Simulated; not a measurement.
# 1T-VO2 monolayer in a perpendicular field, part 3 of 3

Wanted: the out-of-plane response of the 1T-VO2 monolayer. A positive field points along +c.

Plane-wave DFT, PBE+U-D3(BJ), built-in PAW.

So far. Step 5 (Single point, field -0.1 V/Å): The dipole is -0.0125 e·Å, and the gap 0.476 eV. Step 6 (Atoms held, field 0.5 V/Å): The dipole is 0.0624 e·Å, and the gap 0.476 eV.

## Step 7: Single point, field -0.3 V/Å

input.yaml reads:

```yaml
crystal:
  lattice:
    - [3.0324001644, -8.52e-08, 0.0]
    - [-1.516200156, 2.4712862625, 0.0]
    - [0.0, 0.0, 19.9169997352]
  atoms:
    - { symbol: O, position: [0.6758340145, 0.3516680117, 0.4518752884], spin: -0.04 }
    - { symbol: V, position: [0.0, 0.0, 0.5], spin: 0.82 }
    - { symbol: O, position: [0.3241659855, 0.6483319883, 0.5481247116], spin: -0.04 }
magnetization:
  spin_polarized: true
kpoints:
  mp_grid: { grid: [18, 18, 1] }
  band_path:
    path: [[0, 0, 0], [0.5, 0, 0], [0.33333333, 0.33333333, 0], [0, 0, 0]]
    npoints: 16
hamiltonian:
  xc: pbe
  dispersion: d3bj
  hubbard: { sites: [{ species: V, l: d, u_eff: 2.0 }] }
scf:
  occupations: { method: fermi_dirac, width: 0.02585 }
  convergence: { dr2_threshold: 1.0e-10 }
efield:
  axis: 3
  dipole_correction: true
  ramp_position: 0.97
  ramp_width: 0.06
  amplitude: -0.3
output:
  dos: { projected: true, e_range: [-6, 5] }
  bader: true
  write_potential: true
  write_density: true
  volumetric_format: npy
  elf: true
```

Launch:

```
> dft run input.yaml --threads 2 --pin off --max-ram 3072MiB --backend cpu --events-out ev --progress --plain --runs-dir out
```

Numbers of over 12 decimals in the logs are rounded to 6 here.

Output:

```text
[...]
Crystal: 3 atoms, lattice volume = 149.257 Å³
Basis set: ecut = 420 eV, 2887 PW (Γ)
Bands: 17, of which v1, the nominal top of the filled ones, is band 13 counted from 1 (12 counted from 0)
Symmetry: 2 space group operations
k-points: 91 of 324 (time reversal used)
[...]
k-point 90 ↓: bands = [... 9 lower, -6.8813, -6.7342, -5.4509, -1.6144, -1.3033, -0.5461, 0.5242, 1.1060]
Occupation matrices written to <dir>
--- Bader charges: 3 sites ---
  site symbol  charge [e]  shift [e]    m [muB]
     0      O     -1.0502     0.0013    -0.0127
     1      V      2.1196     0.0027     1.0219
     2      O     -1.0694     0.0013    -0.0092
  estimated error of the sums over rays = 6.1e-4 e
[key lines of the parts left out:]
SCF converged after 22 iterations
Magnetization: 1.0000 μB (13.0000 up, 12.0000 down)
Free energy (F): -4047.508611 eV
Fermi energy:    -3.383803 eV
Dipole field:    D = -0.045383 V/Å  (p = -0.037434 e·Å, saw-weighted, corrected)
```

The job ended after 4.9 min (2 threads of Arm Neoverse N1, shared host; peak memory 1.9 GiB; 9.5 min of CPU time).

The dipole is -0.0374 e·Å, and the gap 0.476 eV.

## Step 8: Response, atoms held

This step: plane-wave DFT, PBE+U-D3(BJ), built-in PAW; response to a field along the normal, atoms held.

The dipoles give the slope, and the difference of two potentials shows where the field is screened.

Numbers from this step:

| Item | Value |
| --- | --- |
| equivalent conductor thickness p/(ε₀AE) | 3.012 Å |
| distance between the outer atoms | 1.917 Å |

The dipole of the cell by applied field:

```csv
applied field (V/Å),dipole of the cell (e·Å)
-0.300,-0.0374
-0.100,-0.0125
0.000,-6.5e-7
0.100,0.0125
0.500,0.0624
```

The total moment stays at 1 μB for applied field from -0.3 to 0.5 V/Å.

Local field over the applied field, running mean. From the potentials at -0.1 and 0.1 V/Å; running mean over 2.5 Å. The local field over applied field by z:

```
z (Å)  local field over applied field
  4.5                           1.000
  5.0                           1.000
  5.5                           0.998
  6.0                           0.993
  6.5                           0.976
  7.0                           0.925
  7.5                           0.814
  8.0                           0.657
  8.5                           0.481
  9.0                           0.313
  9.5                           0.186
 10.0                           0.146
 10.5                           0.202
 11.0                           0.340
 11.5                           0.511
 12.0                           0.685
 12.5                           0.837
 13.0                           0.938
 13.5                           0.981
 14.0                           0.995
 14.5                           0.999
 15.0                           1.000
 15.5                           1.000
```

Electrons, planar mean, per unit field. Table of induced electron density by z:

| z (Å) | induced electron density (e/Å³ per V/Å) |
| --- | --- |
| 4.5 | 3.6e-7 |
| 5.0 | 1.4e-6 |
| 5.5 | 5.9e-6 |
| 6.0 | 2.4e-5 |
| 6.5 | 9.0e-5 |
| 7.0 | 3.2e-4 |
| 7.5 | 0.00104 |
| 8.0 | 0.00277 |
| 8.5 | 0.00379 |
| 9.0 | 0.00135 |
| 9.5 | 6.2e-4 |
| 10.0 | -1.4e-5 |
| 10.5 | -9.6e-4 |
| 11.0 | -0.00153 |
| 11.5 | -0.00399 |
| 12.0 | -0.00242 |
| 12.5 | -8.7e-4 |
| 13.0 | -2.6e-4 |
| 13.5 | -7.3e-5 |
| 14.0 | -1.9e-5 |
| 14.5 | -4.7e-6 |
| 15.0 | -1.2e-6 |
| 15.5 | -2.4e-7 |

By hand: between -0.1 and 0.1 V/Å the dipole changes by 0.02495 e·Å, a slope of 0.1248 e·Å²/V. A perfect conductor of thickness t has p = ε₀AEt, so t = 180.95 × 0.1248 / 7.494 = 3.01 Å (e/ε₀ = 180.95 V·Å, A in Å²).

The induced dipole is that of a conductor 3.01 Å thick.

## Step 9: The same run with other settings: efield.amplitude = -0.2

This step: plane-wave DFT, PBE+U-D3(BJ), built-in PAW.

A run with a changed input: it repeats the earlier run at 0.1 V/Å with efield.amplitude from 0.1 to -0.2.

Edit input.yaml of step 7 so:

```diff
@@ -28,6 +28,4 @@
   ramp_width: 0.06
-  amplitude: -0.3
+  amplitude: -0.2
 output:
-  dos: { projected: true, e_range: [-6, 5] }
-  bader: true
   write_potential: true
@@ -35,2 +33 @@
   volumetric_format: npy
-  elf: true
```

Output:

```text
[...]
Crystal: 3 atoms, lattice volume = 149.257 Å³
Basis set: ecut = 420 eV, 2887 PW (Γ)
Bands: 17, of which v1, the nominal top of the filled ones, is band 13 counted from 1 (12 counted from 0)
Symmetry: 2 space group operations
k-points: 91 of 324 (time reversal used)
[...]
Starting moments: Σ|m| = 0.9 μB on 3 of 3 sites
[...]
SCF iter   1: F=—  HF=-4051.269330 eV  |F-HF|=—  |Δ(HF+E_count)|=         —  Δρ=5.64e-2 (↑5.64e-2 ↓5.59e-2)  dr2=1.95e1  dr2_m=4.30e-2  M=1.000 μB ∫|m|=1.019 μB  β_m=0.30  ethr=3.10e-3  p=-0.032 e·Å  D=-3.86e-2 V/Å  ΔV_dip=0.77 eV  dr2_dipole=3.26e-4  V_vac-E_F(+/−)=5.08/7.79 eV  ⟨swp⟩=8.5  Hψ=19359  notcnv=0
[...]
SCF iter  23: F=-4047.505492 eV  HF=-4047.505492 eV  |F-HF|=9.55e-12  |Δ(HF+E_count)|=  9.50e-11  Δρ=5.88e-8 (↑5.88e-8 ↓4.90e-8)  dr2=7.46e-12  dr2_m=4.25e-13  M=1.000 μB ∫|m|=1.181 μB  ethr=1.00e-12  p=-0.025 e·Å  D=-3.03e-2 V/Å  ΔV_dip=0.60 eV  dr2_dipole=1.81e-15  V_vac-E_F(+/−)=5.41/8.29 eV  ⟨swp⟩=2.0  Hψ=6099  notcnv=0
SCF 1 converged in 23 iterations: F = -4047.505492 eV  dr2 = 7.46e-12
[...]
Symmetry: 1 space group operations
k-points: 164 of 324 (time reversal used)
[...]
SCF iter   4: F=—  HF=-4047.505492 eV  |F-HF|=—  |Δ(HF+E_count)|=   8.69e-6  Δρ=6.25e-6 (↑6.25e-6 ↓4.15e-6)  dr2=1.46e-7  dr2_m=5.51e-9  M=1.000 μB ∫|m|=1.181 μB  ethr=6.85e-7  p=-0.025 e·Å  D=-3.03e-2 V/Å  ΔV_dip=0.60 eV  dr2_dipole=8.42e-11  V_vac-E_F(+/−)=5.41/8.29 eV  ⟨swp⟩=1.0  Hψ=12504  notcnv=0
[...]
SCF converged after 23 iterations
Magnetization: 1.0000 μB (13.0000 up, 12.0000 down)
Absolute magnetization: 1.1816 μB (∫|ρ↑−ρ↓|, with the PAW one-centre terms)
[...]
Per-site moments (μB) at R_I (Å): [(-0.040082, 0.770151), (0.818125, 0.770151), (-0.038210, 0.770151)]
Free energy (F): -4047.505492 eV
[...]
Internal energy: -4047.505491 eV  (E = F + TS)
E sigma→0 (E₀):  -4047.505492 eV
Entropy (-TS):   -0.000001 eV (-0.000 meV/atom)
Fermi energy:    -3.382718 eV
Dipole field:    D = -0.030251 V/Å  (p = -0.024953 e·Å, saw-weighted, corrected)
Work function:   not extracted (applied field tilts the vacuum); planar V_es + V_field profile in the machine report
[...]
--- Band table (eV; the first three rows and the last of 182) ---
  k-point 0 ↑: bands = [... 9 lower, -5.5895, -5.2015, -5.0904, -4.4475, -3.1705, -1.8258, 0.8988, 0.9211]
  k-point 1 ↑: bands = [... 9 lower, -5.5518, -5.3250, -5.3212, -4.3329, -3.0558, -1.8102, 0.8057, 0.8704]
  k-point 2 ↑: bands = [... 9 lower, -5.9374, -5.6055, -5.3237, -4.1785, -2.7911, -1.7814, 0.5224, 0.7961]
  k-point 90 ↓: bands = [... 9 lower, -6.8784, -6.7350, -5.4499, -1.6133, -1.3022, -0.5450, 0.5254, 1.1071]
Occupation matrices written to <dir>
```

Elapsed: 4.9 min, on 2 threads; peak memory 1.9 GiB.

Numbers from this step:

```
site moments            : -0.04008, 0.8181, -0.03821 μB
dipole along the normal : -0.02495 e·Å
```

Deep bands are left out, so band numbers here count from the lowest band kept and differ from the log's. The electronic bands at the labelled points (eV, zero at the Fermi level of the run, which the smearing sets inside the gap; # counts the bands kept):

```csv
point,up #6,up #7,up #8,up #9,down #5,down #6,down #7,down #8
Γ,-1.71,-1.06,0.21,1.56,-1.88,-1.76,0.93,1.59
halfway,-1.64,-0.27,0.72,1.44,-2.50,-1.69,1.37,2.04
"(1/2,0,0)",-2.26,-0.92,0.72,1.24,-2.86,-2.32,1.39,2.04
halfway,-2.40,-0.91,0.96,1.37,-3.12,-2.39,1.63,2.07
"(1/3,1/3,0)",-2.77,-0.97,1.16,1.45,-3.02,-2.78,1.67,2.12
halfway,-1.68,-0.38,1.13,1.44,-3.21,-1.71,1.76,2.16
Γ,-1.71,-1.06,0.21,1.56,-1.88,-1.76,0.93,1.59
```

| quantity | this run | earlier run | difference |
| --- | --- | --- | --- |
| dipole along the normal (e·Å) | -0.02495 | 0.01248 | -0.037 |
| gap along the path (eV) | 0.4863 | 0.4862 | 1.0e-4 |
| total moment (μB) | 1.0000 | 1.0000 | -3.6e-15 |

The applied field differs, and the slope found earlier predicts a dipole of -0.0250 e·Å; this run gives -0.0250 e·Å, in line with it.

## Step 10: Varying the input

Another changed input: it repeats the earlier run at 0.1 V/Å with basis.ecutwfc to 450 eV.

Edit input.yaml of step 9 so:

```diff
@@ -28,3 +28,3 @@
   ramp_width: 0.06
-  amplitude: -0.2
+  amplitude: 0.1
 output:
@@ -33 +33,3 @@
   volumetric_format: npy
+basis:
+  ecutwfc: "450 eV"
```

Output:

```text
Warning: the atoms were moved onto the symmetric positions of the space group found under crystal.symmetry.tolerance 1.0e-5 (fractional; no operation is sought that the atoms, as they stand in a round, miss by more than twice it, and no atom is moved by as much as it), and the run uses the moved positions. Before a round's move an operation carried an atom to 5.25e-8 Å from where it should land, the largest such dist [...]
O: projections on atomic orbitals take those of the free atom [He] 2s2 2p4, of charge +0.00 (hamiltonian.pseudopotentials.projection_atoms); the dataset's partial waves leave at most 1.9e-8 of an orbital's norm unspanned inside its sphere
V: projections on atomic orbitals take those of the free atom [Ne] 3s2 3p6 3d3 4s2, of charge +0.00 (hamiltonian.pseudopotentials.projection_atoms); the dataset's partial waves leave at most 5.8e-7 of an orbital's norm unspanned inside its sphere
Engine: dft, aarch64-unknown-linux-gnu
Pseudopotentials: kind: paw
Pseudopotential: O, paw, valence charge 6, recommended cutoff 420 eV (normal), O.paw
Pseudopotential: V, paw, valence charge 13, recommended cutoff 420 eV (normal), V.paw
Functional definition: PBE
  parameter kappa = 0.804
  parameter beta = 0.066725
  exchange = pbe_x(kappa = kappa, mu = beta*pi^2/3)
  correlation = pbe_c(beta = beta)
Crystal: 3 atoms, lattice volume = 149.257 Å³
Basis set: ecut = 450 eV, 3161 PW (Γ)
Bands: 17, of which v1, the nominal top of the filled ones, is band 13 counted from 1 (12 counted from 0)
Symmetry: 2 space group operations
k-points: 91 of 324 (time reversal used)
Non-local potential: O, projectors of the file, l = 0: 2, l = 1: 2, l = 2: 1
Non-local potential: V, projectors of the file, l = 0: 3, l = 1: 2, l = 2: 3, l = 3: 1
PAW form: soft (Blöchl's): semilocal exchange-correlation on the pseudo side does not see the compensation charge
PAW one-centre angular grid: O, 110 points (default); XC on 64 Gauss nodes
PAW one-centre angular grid: V, 590 points (default); XC on 64 Gauss nodes
Initial density: superposition of atomic densities (neutral atoms: chi_scale 0, normalization atom, screened)
Starting moments: Σ|m| = 0.9 μB on 3 of 3 sites
Initial wavefunctions: pseudopotential atomic-orbital guess
Functional: x = pbe(κ = 0.804, μ = 0.219515), c = pbe(β = 0.066725)
SCF iter   1: F=—  HF=-4051.279342 eV  |F-HF|=—  |Δ(HF+E_count)|=         —  Δρ=5.64e-2 (↑5.64e-2 ↓5.59e-2)  dr2=1.96e1  dr2_m=4.30e-2  M=1.000 μB ∫|m|=1.020 μB  β_m=0.30  ethr=3.10e-3  p=0.016 e·Å  D=1.92e-2 V/Å  ΔV_dip=-0.38 eV  dr2_dipole=8.08e-5  V_vac-E_F(+/−)=7.09/5.75 eV  ⟨swp⟩=8.5  Hψ=19340  notcnv=0
[...]
SCF iter   9: F=—  HF=-4047.510594 eV  |F-HF|=—  |Δ(HF+E_count)|=   1.17e-3  Δρ=8.83e-4 (↑8.83e-4 ↓3.81e-4)  dr2=4.11e-4  dr2_m=2.87e-4  M=1.000 μB ∫|m|=1.214 μB  β_m=1.20  ethr=4.27e-5  p=0.012 e·Å  D=1.46e-2 V/Å  ΔV_dip=-0.29 eV  dr2_dipole=9.70e-6  V_vac-E_F(+/−)=7.57/6.13 eV  ⟨swp⟩=2.4  Hψ=4774  notcnv=0  defer=91  κ⁻¹=2.1e-3(r=5)
[...]
SCF iter  18: F=—  HF=-4047.513429 eV  |F-HF|=—  |Δ(HF+E_count)|=   1.43e-7  Δρ=1.94e-6 (↑1.94e-6 ↓1.44e-6)  dr2=4.94e-9  dr2_m=5.43e-10  M=1.000 μB ∫|m|=1.182 μB  β_m=1.20  ethr=5.23e-11  p=0.012 e·Å  D=1.51e-2 V/Å  ΔV_dip=-0.30 eV  dr2_dipole=1.31e-10  V_vac-E_F(+/−)=7.55/6.12 eV  ⟨swp⟩=2.0  Hψ=5282  notcnv=0  defer=91  κ⁻¹=2.0e-5(r=8)
SCF iter  19: F=—  HF=-4047.513429 eV  |F-HF|=—  |Δ(HF+E_count)|=   2.30e-8  Δρ=1.20e-6 (↑1.20e-6 ↓1.03e-6)  dr2=5.61e-9  dr2_m=9.01e-11  M=1.000 μB ∫|m|=1.182 μB  β_m=1.20  ethr=1.98e-11  p=0.012 e·Å  D=1.51e-2 V/Å  ΔV_dip=-0.30 eV  dr2_dipole=4.44e-10  V_vac-E_F(+/−)=7.55/6.12 eV  ⟨swp⟩=2.1  Hψ=5227  notcnv=0  defer=91  κ⁻¹=4.6e-5(r=8)
SCF iter  20: F=—  HF=-4047.513429 eV  |F-HF|=—  |Δ(HF+E_count)|=   5.02e-9  Δρ=6.24e-7 (↑6.24e-7 ↓6.00e-7)  dr2=9.11e-10  dr2_m=9.53e-12  M=1.000 μB ∫|m|=1.182 μB  β_m=1.20  ethr=1.98e-11  p=0.012 e·Å  D=1.51e-2 V/Å  ΔV_dip=-0.30 eV  dr2_dipole=2.56e-11  V_vac-E_F(+/−)=7.55/6.12 eV  ⟨swp⟩=2.5  Hψ=5133  notcnv=0  defer=91  κ⁻¹=1.4e-4(r=8)
SCF iter  21: F=—  HF=-4047.513429 eV  |F-HF|=—  |Δ(HF+E_count)|=   2.70e-9  Δρ=2.34e-7 (↑2.34e-7 ↓2.13e-7)  dr2=9.52e-11  dr2_m=9.57e-12  M=1.000 μB ∫|m|=1.182 μB  β_m=1.20  ethr=1.00e-12  p=0.012 e·Å  D=1.51e-2 V/Å  ΔV_dip=-0.30 eV  dr2_dipole=5.62e-13  V_vac-E_F(+/−)=7.55/6.12 eV  ⟨swp⟩=6.1  Hψ=15485  notcnv=0  κ⁻¹=7.4e-5(r=8)
SCF iter  22: F=—  HF=-4047.513429 eV  |F-HF|=—  |Δ(HF+E_count)|=  1.99e-10  Δρ=1.20e-7 (↑1.20e-7 ↓1.14e-7)  dr2=2.60e-11  dr2_m=9.30e-13  M=1.000 μB ∫|m|=1.182 μB  β_m=1.20  ethr=1.00e-12  p=0.012 e·Å  D=1.51e-2 V/Å  ΔV_dip=-0.30 eV  dr2_dipole=6.32e-14  V_vac-E_F(+/−)=7.55/6.12 eV  ⟨swp⟩=2.3  Hψ=6220  notcnv=0  κ⁻¹=1.0e-4(r=8)
SCF iter  23: F=-4047.513429 eV  HF=-4047.513429 eV  |F-HF|=1.73e-11  |Δ(HF+E_count)|=  8.32e-11  Δρ=5.64e-8 (↑5.64e-8 ↓4.04e-8)  dr2=8.20e-12  dr2_m=3.87e-13  M=1.000 μB ∫|m|=1.182 μB  ethr=1.00e-12  p=0.012 e·Å  D=1.51e-2 V/Å  ΔV_dip=-0.30 eV  dr2_dipole=1.66e-14  V_vac-E_F(+/−)=7.55/6.12 eV  ⟨swp⟩=2.0  Hψ=6097  notcnv=0
SCF 1 converged in 23 iterations: F = -4047.513429 eV  dr2 = 8.20e-12
[...]
Symmetry: 1 space group operations
k-points: 164 of 324 (time reversal used)
[...]
Starting moments: Σ|m| = 0.9 μB on 3 of 3 sites; this step starts from the density that it was given
[...]
efield: sawtooth ramp at fractional position 0.9700 (kept from the solve that this one continues, or follows in the run), width 0.0600; the density the first Hamiltonian is built on has a dipole p = 0.012 e·Å; the dipole correction subtracts the counter field D = 1.51e-2 V/Å, which shifts the + side's vacuum level by -0.30 eV against the − side's; the planar-averaged density in the ramp window peaks in size at 1.8e-6 e/Å³
eigensolver tolerance schedule: the retry pair's looser diagonalisation over-reported the residual by 4033.36 of it (diagonalisation noise at 0.15 of the residual, at the tolerance the schedule requests for it); recorded, not acted on — ethr = c·dr2/N_el stays at c = 1.0e-1
[...]
```

The job ended after 4.7 min (2 threads; peak memory 2 GiB).

The run was cut off at its time limit.

## Step 11: Results

* gap without field: 0.476 eV
* ionisation energy, upper face: 7.11 eV
* electron affinity, upper face: 6.62 eV
* equivalent conductor thickness, atoms held: 3.01 Å

What this shows: The induced dipole equals that of a perfect conductor 3.01 Å thick, while the outer atoms lie 1.92 Å apart; an out-of-plane ε follows only once a thickness t is chosen, by 1 − 1/ε = 3.01 Å / t. The gap stays within 0.01 eV of 0.48 eV over the fields run, up to 0.5 V/Å in size. Semilocal functionals give gaps that are too small, and excitons are not included. The magnetic order is the one reached from the typed start; other orders were not compared.

[Logs are printed without paths, hosts, clocks, repeated set-up lines and the standing remarks that a program may print on its own settings, such as how far it seeks lower states.]

[Hosts, paths, dates, database ids (printed as entryN), source tags and the programs' standing remarks are cut or masked in the printed files.]

[Maps of the electrostatic potential energy from the program leave out the sawtooth potential of an applied field or a dipole correction, so their vacuum need not be flat; planar profiles and work functions include it.]
